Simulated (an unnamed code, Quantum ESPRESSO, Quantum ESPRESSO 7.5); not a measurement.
# STM maps of graphene, 4×4 cell, one C replaced by S

What would a tunnelling microscope show on graphene, 4×4 cell, one C replaced by S at either bias?

Method: plane-wave DFT, PBEsol, GBRV ultrasoft pseudopotentials (geometry and cross-check by the unnamed code with PAW datasets; geometry under PBE), in Quantum ESPRESSO 7.5.

## 1. Starting point

The cell holds 32 atoms: 1 S and 31 C. Cell: a = 9.868 Å, b = 9.868 Å, c = 15.000 Å, α = 90.0°, β = 90.0°, γ = 120.0°. It derives from C. Vacuum lies along c.

## 2. Geometry from the unnamed code

A relaxation in the unnamed code fixes the structure of this slab for the runs on it.

File input.yaml:

```yaml
crystal:
  lattice:
    - [9.868, 0.0, 0.0]
    - [-4.934, 8.5459386845, 0.0]
    - [0.0, 0.0, 15.0]
  atoms:
    - { symbol: S, position: [0.1666666667, 0.0833333333, 0.5] }
    - { symbol: C, position: [0.1666666667, 0.3333333333, 0.5] }
    - { symbol: C, position: [0.1666666667, 0.5833333333, 0.5] }
    - { symbol: C, position: [0.1666666667, 0.8333333333, 0.5] }
    - { symbol: C, position: [0.4166666667, 0.0833333333, 0.5] }
    - { symbol: C, position: [0.4166666667, 0.3333333333, 0.5] }
    - { symbol: C, position: [0.4166666667, 0.5833333333, 0.5] }
    - { symbol: C, position: [0.4166666667, 0.8333333333, 0.5] }
    - { symbol: C, position: [0.6666666667, 0.0833333333, 0.5] }
    - { symbol: C, position: [0.6666666667, 0.3333333333, 0.5] }
    - { symbol: C, position: [0.6666666667, 0.5833333333, 0.5] }
    - { symbol: C, position: [0.6666666667, 0.8333333333, 0.5] }
    - { symbol: C, position: [0.9166666667, 0.0833333333, 0.5] }
    - { symbol: C, position: [0.9166666667, 0.3333333333, 0.5] }
    - { symbol: C, position: [0.9166666667, 0.5833333333, 0.5] }
    - { symbol: C, position: [0.9166666667, 0.8333333333, 0.5] }
    - { symbol: C, position: [0.0833333333, 0.1666666667, 0.5] }
    - { symbol: C, position: [0.0833333333, 0.4166666667, 0.5] }
    - { symbol: C, position: [0.0833333333, 0.6666666667, 0.5] }
    - { symbol: C, position: [0.0833333333, 0.9166666667, 0.5] }
    - { symbol: C, position: [0.3333333333, 0.1666666667, 0.5] }
    - { symbol: C, position: [0.3333333333, 0.4166666667, 0.5] }
    - { symbol: C, position: [0.3333333333, 0.6666666667, 0.5] }
    - { symbol: C, position: [0.3333333333, 0.9166666667, 0.5] }
    - { symbol: C, position: [0.5833333333, 0.1666666667, 0.5] }
    - { symbol: C, position: [0.5833333333, 0.4166666667, 0.5] }
    - { symbol: C, position: [0.5833333333, 0.6666666667, 0.5] }
    - { symbol: C, position: [0.5833333333, 0.9166666667, 0.5] }
    - { symbol: C, position: [0.8333333333, 0.1666666667, 0.5] }
    - { symbol: C, position: [0.8333333333, 0.4166666667, 0.5] }
    - { symbol: C, position: [0.8333333333, 0.6666666667, 0.5] }
    - { symbol: C, position: [0.8333333333, 0.9166666667, 0.5] }
kpoints:
  mp_grid: { grid: [3, 3, 1] }
hamiltonian:
  xc: pbe
scf:
  occupations: { method: fermi_dirac, width: 0.05 }
  convergence: { dr2_threshold: 1.0e-08 }
relax:
  f_tol: 0.02
output:
  write_potential: true
  write_density: true
  volumetric_format: npy
```

Run with:

```console
dft run input.yaml --threads 4 --pin off --max-ram 8192MiB --backend cpu --events-out ev --progress --plain --runs-dir out
```

Numbers of over 12 decimals in the logs are rounded to 6 here.

Output:

```text
Engine: dft, aarch64-unknown-linux-gnu
Pseudopotentials: kind: paw
Pseudopotential: S, paw, valence charge 6, recommended cutoff 420 eV (normal), S.paw
Pseudopotential: C, paw, valence charge 4, recommended cutoff 420 eV (normal), C.paw
Functional definition: PBE
  parameter kappa = 0.804
  parameter beta = 0.066725
  exchange = pbe_x(kappa = kappa, mu = beta*pi^2/3)
  correlation = pbe_c(beta = beta)
Crystal: 32 atoms, lattice volume = 1264.970 Å³
Basis set: ecut = 420 eV, 24771 PW (Γ), exchange–correlation on 144×144×216 points (8 copies of the dense FFT grid, shifted against one another)
Bands: 97, of which v1, the nominal top of the filled ones, is band 65 counted from 1 (64 counted from 0)
Symmetry: 12 space group operations
Space group: P-6m2 (ITA 187), of the structure as read, at distance tolerance 1.1e-4 Å
k-points: 3 of 9 (time reversal used)
Non-local potential: S, projectors of the file, l = 0: 2, l = 1: 2, l = 2: 2
Non-local potential: C, projectors of the file, l = 0: 2, l = 1: 2, l = 2: 1
PAW form: soft (Blöchl's): semilocal exchange-correlation on the pseudo side does not see the compensation charge
PAW one-centre angular grid: S, 110 points (default); XC on 64 Gauss nodes
PAW one-centre angular grid: C, 110 points (default); XC on 64 Gauss nodes
Initial density: superposition of atomic densities (neutral atoms: chi_scale 0, normalization atom), corrected by the library's trained network
Initial wavefunctions: pseudopotential atomic-orbital guess
Functional: x = pbe(κ = 0.804, μ = 0.219515), c = pbe(β = 0.066725)
SCF iter   1: F=—  HF=-8671.524179 eV  |F-HF|=—  |Δ(HF+E_count)|=         —  Δρ=4.20e-3  dr2=7.42e-1  ethr=1.77e-3  ⟨swp⟩=14.0  Hψ=2242  notcnv=0  defer=47
preconditioner: auto → LDOS  [metal: Δε(μ)=0.121 eV  Ē_g=13.954 eV  σ=0.050 eV  W_gap=0.47  n_scr=134 (ndim 8)  ℏωp=11.8 eV  f_vac=0.729  D(μ)=7.99/eV (n_scr^D=22)  β→1.0]
SCF iter   2: F=—  HF=-8671.362718 eV  |F-HF|=—  |Δ(HF+E_count)|=   1.61e-1  Δρ=2.04e-3  dr2=1.06e-1  ethr=5.71e-4  ⟨swp⟩=3.3  Hψ=485  notcnv=0  defer=68
SCF iter   3: F=—  HF=-8671.357369 eV  |F-HF|=—  |Δ(HF+E_count)|=   5.35e-3  Δρ=9.39e-4  dr2=3.69e-2  ethr=8.16e-5  ⟨swp⟩=2.7  Hψ=394  notcnv=0  defer=68
SCF iter   4: F=—  HF=-8671.352671 eV  |F-HF|=—  |Δ(HF+E_count)|=   4.70e-3  Δρ=5.09e-4  dr2=4.43e-3  ethr=2.84e-5  ⟨swp⟩=2.0  Hψ=399  notcnv=0  defer=68
SCF iter   5: F=—  HF=-8671.352249 eV  |F-HF|=—  |Δ(HF+E_count)|=   4.22e-4  Δρ=2.20e-4  dr2=7.57e-4  ethr=3.40e-6  ⟨swp⟩=2.0  Hψ=465  notcnv=0  defer=68
SCF iter   6: F=—  HF=-8671.352511 eV  |F-HF|=—  |Δ(HF+E_count)|=   2.61e-4  Δρ=7.26e-5  dr2=5.37e-5  ethr=5.82e-7  ⟨swp⟩=2.0  Hψ=377  notcnv=0  defer=68
SCF iter   7: F=—  HF=-8671.352786 eV  |F-HF|=—  |Δ(HF+E_count)|=   2.75e-4  Δρ=2.47e-5  dr2=8.12e-6  ethr=4.13e-8  ⟨swp⟩=2.0  Hψ=430  notcnv=0  defer=68
SCF iter   8: F=—  HF=-8671.352716 eV  |F-HF|=—  |Δ(HF+E_count)|=   7.03e-5  Δρ=6.15e-6  dr2=5.93e-7  ethr=6.25e-9  ⟨swp⟩=2.0  Hψ=440  notcnv=0  defer=68
SCF iter   9: F=—  HF=-8671.352718 eV  |F-HF|=—  |Δ(HF+E_count)|=   1.93e-6  Δρ=2.84e-6  dr2=1.35e-7  ethr=4.56e-10  ⟨swp⟩=2.0  Hψ=349  notcnv=0  defer=68
SCF iter  10: F=—  HF=-8671.352718 eV  |F-HF|=—  |Δ(HF+E_count)|=   6.10e-7  Δρ=1.13e-6  dr2=2.02e-8  ethr=1.04e-10  ⟨swp⟩=2.0  Hψ=359  notcnv=0  defer=68
SCF iter  11: F=-8671.352719 eV  HF=-8671.352719 eV  |F-HF|=3.04e-8  |Δ(HF+E_count)|=   4.03e-7  Δρ=2.97e-7  dr2=1.28e-9  ethr=7.69e-12  ⟨swp⟩=8.3  Hψ=1669  notcnv=0
SCF 1 converged in 11 iterations: F = -8671.352719 eV  dr2 = 1.28e-9
  greatest PAW one-centre occupation: 0.927 electrons in one spin orbital (limit 2), on the S atom at site 0 (counted from 0), in its partial waves of l = 0
relax step   1: F+E_penalty+E_count = -8671.35271870 eV  Δ(F+E_penalty+E_count) = +0.000e0 eV  max|allowed force component| = 1.342e1 eV/Å  Δτ_max = 0.0000 Å  (11 SCF iters, accepted)
Initial density: handed on by an earlier stage of this run
Initial wavefunctions: those handed on with the density
iter 1 solved again at ethr=5.80e-4 eV; its pass at ethr=3.10e-3 eV (dr2=7.54e-1 eV) is discarded
SCF iter   1: F=—  HF=-8674.035555 eV  |F-HF|=—  |Δ(HF+E_count)|=         —  Δρ=7.24e-3  dr2=7.45e-1  ethr=5.80e-4  ⟨swp⟩=1.0  Hψ=1035  notcnv=0  defer=68
preconditioner: auto → LDOS  [metal: Δε(μ)=0.133 eV  Ē_g=14.081 eV  σ=0.050 eV  W_gap=0.47  n_scr=134 (ndim 8)  ℏωp=11.9 eV  f_vac=0.736  D(μ)=6.45/eV (n_scr^D=22)  β→1.0]
SCF iter   2: F=—  HF=-8673.858363 eV  |F-HF|=—  |Δ(HF+E_count)|=   1.77e-1  Δρ=3.11e-3  dr2=1.18e-1  ethr=5.73e-4  ⟨swp⟩=3.7  Hψ=459  notcnv=0  defer=68
SCF iter   3: F=—  HF=-8673.822983 eV  |F-HF|=—  |Δ(HF+E_count)|=   3.54e-2  Δρ=7.97e-4  dr2=1.42e-2  ethr=9.09e-5  ⟨swp⟩=2.0  Hψ=484  notcnv=0  defer=68
SCF iter   4: F=—  HF=-8673.823694 eV  |F-HF|=—  |Δ(HF+E_count)|=   7.11e-4  Δρ=3.49e-4  dr2=3.29e-3  ethr=1.09e-5  ⟨swp⟩=2.0  Hψ=375  notcnv=0  defer=68
SCF iter   5: F=—  HF=-8673.823588 eV  |F-HF|=—  |Δ(HF+E_count)|=   1.06e-4  Δρ=9.60e-5  dr2=2.50e-4  ethr=2.53e-6  ⟨swp⟩=2.0  Hψ=381  notcnv=0  defer=68
SCF iter   6: F=—  HF=-8673.823656 eV  |F-HF|=—  |Δ(HF+E_count)|=   6.83e-5  Δρ=3.61e-5  dr2=2.37e-5  ethr=1.92e-7  ⟨swp⟩=2.0  Hψ=406  notcnv=0  defer=68
SCF iter   7: F=—  HF=-8673.823829 eV  |F-HF|=—  |Δ(HF+E_count)|=   1.72e-4  Δρ=1.48e-5  dr2=4.03e-6  ethr=1.82e-8  ⟨swp⟩=2.0  Hψ=380  notcnv=0  defer=68
SCF iter   8: F=—  HF=-8673.823782 eV  |F-HF|=—  |Δ(HF+E_count)|=   4.65e-5  Δρ=5.41e-6  dr2=4.74e-7  ethr=3.10e-9  ⟨swp⟩=2.0  Hψ=424  notcnv=0  defer=68
SCF iter   9: F=—  HF=-8673.823784 eV  |F-HF|=—  |Δ(HF+E_count)|=   1.94e-6  Δρ=1.78e-6  dr2=5.09e-8  ethr=3.65e-10  ⟨swp⟩=2.0  Hψ=384  notcnv=0  defer=68
SCF iter  10: F=-8673.823785 eV  HF=-8673.823785 eV  |F-HF|=6.53e-8  |Δ(HF+E_count)|=   5.45e-7  Δρ=5.13e-7  dr2=3.93e-9  ethr=7.69e-12  ⟨swp⟩=9.0  Hψ=1792  notcnv=0
SCF 2 converged in 10 iterations: F = -8673.823785 eV  dr2 = 3.93e-9
  greatest PAW one-centre occupation: 0.890 electrons in one spin orbital (limit 2), on the S atom at site 0 (counted from 0), in its partial waves of l = 0
relax step   2: F+E_penalty+E_count = -8673.82378469 eV  Δ(F+E_penalty+E_count) = -2.471e0 eV  max|allowed force component| = 7.167e0 eV/Å  Δτ_max = 0.0762 Å  (10 SCF iters, accepted)
iter 1 solved again at ethr=3.74e-4 eV; its pass at ethr=3.10e-3 eV (dr2=4.86e-1 eV) is discarded
SCF iter   1: F=—  HF=-8675.077116 eV  |F-HF|=—  |Δ(HF+E_count)|=         —  Δρ=6.80e-3  dr2=4.80e-1  ethr=3.74e-4  ⟨swp⟩=1.0  Hψ=1039  notcnv=0  defer=68
[...]
relax step   4: F+E_penalty+E_count = -8675.06907867 eV  Δ(F+E_penalty+E_count) = -1.535e-1 eV  max|allowed force component| = 1.040e0 eV/Å  Δτ_max = 0.0528 Å  (9 SCF iters, accepted)
[...]
relax step   5: F+E_penalty+E_count = -8675.12563252 eV  Δ(F+E_penalty+E_count) = -5.655e-2 eV  max|allowed force component| = 6.793e-2 eV/Å  Δτ_max = 0.0167 Å  (9 SCF iters, accepted)
SCF iter   1: F=—  HF=-8675.125842 eV  |F-HF|=—  |Δ(HF+E_count)|=         —  Δρ=1.44e-4  dr2=2.51e-4  ethr=2.64e-6  ⟨swp⟩=2.3  Hψ=517  notcnv=0  defer=68
preconditioner: auto → LDOS  [insulator: Δε(μ)=0.126 eV  Ē_g=14.004 eV  σ=0.050 eV  W_gap=0.56  n_scr=134 (ndim 8)  ℏωp=11.9 eV  f_vac=0.735  D(μ)=3.46/eV (n_scr^D=2)  ε∞_Penn≈1.7  β→1.0]
SCF iter   2: F=—  HF=-8675.125795 eV  |F-HF|=—  |Δ(HF+E_count)|=   4.76e-5  Δρ=9.63e-5  dr2=1.76e-4  ethr=1.93e-7  ⟨swp⟩=2.0  Hψ=516  notcnv=0  defer=68
SCF iter   3: F=—  HF=-8675.125764 eV  |F-HF|=—  |Δ(HF+E_count)|=   3.13e-5  Δρ=1.97e-5  dr2=4.64e-6  ethr=1.35e-7  ⟨swp⟩=2.0  Hψ=399  notcnv=0  defer=68
SCF iter   4: F=—  HF=-8675.125850 eV  |F-HF|=—  |Δ(HF+E_count)|=   8.64e-5  Δρ=5.55e-6  dr2=3.22e-7  ethr=3.57e-9  ⟨swp⟩=2.0  Hψ=399  notcnv=0  defer=68
SCF iter   5: F=—  HF=-8675.125851 eV  |F-HF|=—  |Δ(HF+E_count)|=   1.45e-6  Δρ=2.01e-6  dr2=5.46e-8  ethr=2.47e-10  ⟨swp⟩=2.3  Hψ=379  notcnv=0  defer=68
SCF iter   6: F=—  HF=-8675.125852 eV  |F-HF|=—  |Δ(HF+E_count)|=   6.15e-7  Δρ=8.59e-7  dr2=1.06e-8  ethr=7.69e-12  ⟨swp⟩=9.0  Hψ=1796  notcnv=0
SCF iter   7: F=-8675.125852 eV  HF=-8675.125852 eV  |F-HF|=4.51e-9  |Δ(HF+E_count)|=   5.11e-8  Δρ=2.68e-7  dr2=1.05e-9  ethr=7.69e-12  ⟨swp⟩=8.0  Hψ=1629  notcnv=0
SCF 6 converged in 7 iterations: F = -8675.125852 eV  dr2 = 1.05e-9
relax step   6: F+E_penalty+E_count = -8675.12585209 eV  Δ(F+E_penalty+E_count) = -2.196e-4 eV  max|allowed force component| = 1.364e-2 eV/Å  Δτ_max = 0.0018 Å  (7 SCF iters, accepted)
NSCF: frozen V_eff on 3 k-points
the band table was solved once a step of the walk had ended and its energy, with any forces and stress, was formed, with the checks that follow a solve (2237 applications of the Hamiltonian). They found nothing against the state; the energy, forces and stress were not computed again (output.eigenvalues in the input reference)
WARN: The output density's exchange-correlation potential varies sharply where the density is thin. Do not read a vacuum level from v_tot or v_xc, or from such a field of the output density. On a cell that repeats whose density bears no net charge and no dipole along the vacuum's axis use v_es (v_loc + v_h of the components); under efield.dipole_correction with no amplitude use v_es + v_field, which holds any externa [...]
SCF converged after 7 iterations
Free energy (F): -8675.125852 eV
Harris-Foulkes:  -8675.125852 eV  (|F-HF|=4.51e-9)
Internal energy: -8675.095190 eV  (E = F + TS)
E sigma→0 (E₀):  -8675.110521 eV
Entropy (-TS):   -0.030662 eV (-0.958 meV/atom)
Fermi energy:    -0.727233 eV
--- Per-component energies (eV) ---
  E_band       = -1414.685513
  E_kinetic    = 2961.328669
  E_local      = -38914.484763  (includes V_loc(G=0)·N_el)
  E_nonlocal   = 879.086561
  E_hartree    = 17909.493435
  E_xc         = -1593.118961
  E_vxc        = -1940.153548  (∫ρ·V_xc dr)
  E_paw        = -3683.030591  (= ΣΔE_a)
  E_vpaw       = -219.449480  (= ΣTr[D̂ρ^β])
  E_aug_tail   = 0.000252  (compensation charges beyond the density's cutoff)
  E_ewald      = 13765.630206
  E_smearing   = -0.030662  (= −TS)
  E_closure    = 0.000000  (closes the sum)
  Σ components = -8675.125852   (vs F -8675.125852, Δ=0.00e0)
--- Forces (eV/Å), atoms counted from 1 ---
  atom   1  S      0.00000000     0.00000000     0.00000000
  atom   2  C     -0.00744186    -0.00346862     0.00000000
  atom   3  C      0.00033029     0.00019070     0.00000000
  atom   4  C     -0.00672484    -0.00471053     0.00000000
  atom   5  C      0.00071702     0.00817915     0.00000000
  atom   6  C      0.00744186    -0.00346862     0.00000000
  atom   7  C      0.00000000     0.00015483     0.00000000
  atom   8  C      0.00013409    -0.00007742     0.00000000
  atom   9  C      0.00000000    -0.00038139     0.00000000
  atom  10  C      0.00218498     0.00126150     0.00000000
  atom  11  C     -0.00033029     0.00019070     0.00000000
  atom  12  C     -0.00013409    -0.00007742     0.00000000
  atom  13  C     -0.00071702     0.00817915     0.00000000
  atom  14  C     -0.00218498     0.00126150     0.00000000
  atom  15  C      0.00000000    -0.00252299     0.00000000
  atom  16  C      0.00672484    -0.00471053     0.00000000
  atom  17  C     -0.00091364     0.00052749     0.00000000
  atom  18  C      0.00239921     0.00362898     0.00000000
  atom  19  C      0.00434240     0.00026329     0.00000000
  atom  20  C      0.00000000    -0.00105498     0.00000000
  atom  21  C      0.00091364     0.00052749     0.00000000
  atom  22  C      0.00000000     0.01364225     0.00000000
  atom  23  C      0.00123479     0.00071291     0.00000000
  atom  24  C      0.01181454    -0.00682113     0.00000000
  atom  25  C      0.00194318    -0.00389227     0.00000000
  atom  26  C     -0.00239921     0.00362898     0.00000000
  atom  27  C     -0.00123479     0.00071291     0.00000000
  atom  28  C      0.00000000    -0.00142582     0.00000000
  atom  29  C     -0.00194318    -0.00389227     0.00000000
  atom  30  C      0.00000000     0.00000000     0.00000000
  atom  31  C     -0.00434240     0.00026329     0.00000000
  atom  32  C     -0.01181454    -0.00682113     0.00000000
  max |Σ_I F_I| component: 1.30e-17 eV/Å
--- Band table (eV) ---
  k-point 0: bands = [... 61 lower, -4.0159, -4.0159, -4.0113, -0.7915, -0.1673, -0.1673, 0.9510, 1.1352, ... 28 higher]
  k-point 1: bands = [... 61 lower, -4.1110, -3.1920, -3.0734, -0.8834, -0.3965, -0.1007, 0.1698, 0.8594, ... 28 higher]
  k-point 2: bands = [... 61 lower, -3.6075, -3.3999, -1.9108, -1.7430, -0.6657, -0.4572, -0.0634, 1.3335, ... 28 higher]
--- Relaxed structure (6 steps of the walk, 6 accepted, 0 SCFs on fresh bases) ---
  F+E_penalty+E_count = -8675.12585209 eV   max|allowed force component| = 1.364e-2 eV/Å
  atoms:
    - { symbol: S, position: [0.166667, 0.083333, 0.5] }
    - { symbol: C, position: [0.166349, 0.339923, 0.5] }
    - { symbol: C, position: [0.167590, 0.583795, 0.5] }
    - { symbol: C, position: [0.166349, 0.826426, 0.5] }
    - { symbol: C, position: [0.423574, 0.083651, 0.5] }
    - { symbol: C, position: [0.423574, 0.339923, 0.5] }
    - { symbol: C, position: [0.416851, 0.583701, 0.5] }
    - { symbol: C, position: [0.416851, 0.833149, 0.5] }
    - { symbol: C, position: [0.666205, 0.082410, 0.5] }
    - { symbol: C, position: [0.668354, 0.334177, 0.5] }
    - { symbol: C, position: [0.666205, 0.583795, 0.5] }
    - { symbol: C, position: [0.666299, 0.833149, 0.5] }
    - { symbol: C, position: [0.910077, 0.083651, 0.5] }
    - { symbol: C, position: [0.915823, 0.334177, 0.5] }
    - { symbol: C, position: [0.915823, 0.581646, 0.5] }
    - { symbol: C, position: [0.910077, 0.826426, 0.5] }
    - { symbol: C, position: [0.071126, 0.178874, 0.5] }
    - { symbol: C, position: [0.082213, 0.419493, 0.5] }
    - { symbol: C, position: [0.082213, 0.662720, 0.5] }
    - { symbol: C, position: [0.071126, 0.892252, 0.5] }
    - { symbol: C, position: [0.357748, 0.178874, 0.5] }
    - { symbol: C, position: [0.334604, 0.419209, 0.5] }
    - { symbol: C, position: [0.333362, 0.666681, 0.5] }
    - { symbol: C, position: [0.334604, 0.915396, 0.5] }
    - { symbol: C, position: [0.587280, 0.167787, 0.5] }
    - { symbol: C, position: [0.587280, 0.419493, 0.5] }
    - { symbol: C, position: [0.583319, 0.666681, 0.5] }
    - { symbol: C, position: [0.583319, 0.916638, 0.5] }
    - { symbol: C, position: [0.830507, 0.167787, 0.5] }
    - { symbol: C, position: [0.833333, 0.416667, 0.5] }
    - { symbol: C, position: [0.830507, 0.662720, 0.5] }
    - { symbol: C, position: [0.830791, 0.915396, 0.5] }
```

Wall time 53 s (4 threads of Arm Neoverse V2, shared host); peak memory 2 GiB; 3.4 min of CPU time.

Step by step:

```tsv
step	energy less that of the first step (eV)	largest force component (eV/Å)
1	0.0000	13.4247
2	-2.4711	7.1672
3	-3.5629	2.5279
4	-3.7164	1.0402
5	-3.7729	0.0679
6	-3.7731	0.0136
```

Forces are held to the 12 operations that the run works with; a distortion that breaks them can't arise in this run.

The atoms that moved most (Å):

```tsv
atom	dx	dy	dz	length
C17	-0.181	0.104	0.000	0.209
C21	0.181	0.104	0.000	0.209
C20	0.000	-0.209	0.000	0.209
C4	0.031	-0.059	0.000	0.067
C6	0.036	0.056	0.000	0.067
C2	-0.036	0.056	0.000	0.067
C5	0.067	0.003	0.000	0.067
C16	-0.031	-0.059	0.000	0.067
```

The relaxation lowers the energy by 118 meV an atom.

This step gave:

- free energy: -8675.1259 eV
- energy at zero smearing: -8675.1105 eV
- smearing term TS: 0.03066 eV
- Fermi energy: -0.7272 eV
- gap by band count: 0.1258 eV
- symmetry operations: 12

(Continued in part 2 of 4.)

[Logs are printed without paths, hosts, clocks, repeated set-up lines and the standing remarks that a program may print on its own settings, such as how far it seeks lower states.]

[Hosts, paths, dates, database ids (printed as entryN), source tags and the programs' standing remarks are cut or masked in the printed files.]

[Maps of the electrostatic potential energy from the unnamed code leave out the sawtooth potential of an applied field or a dipole correction, so their vacuum need not be flat; planar profiles and work functions include it.]
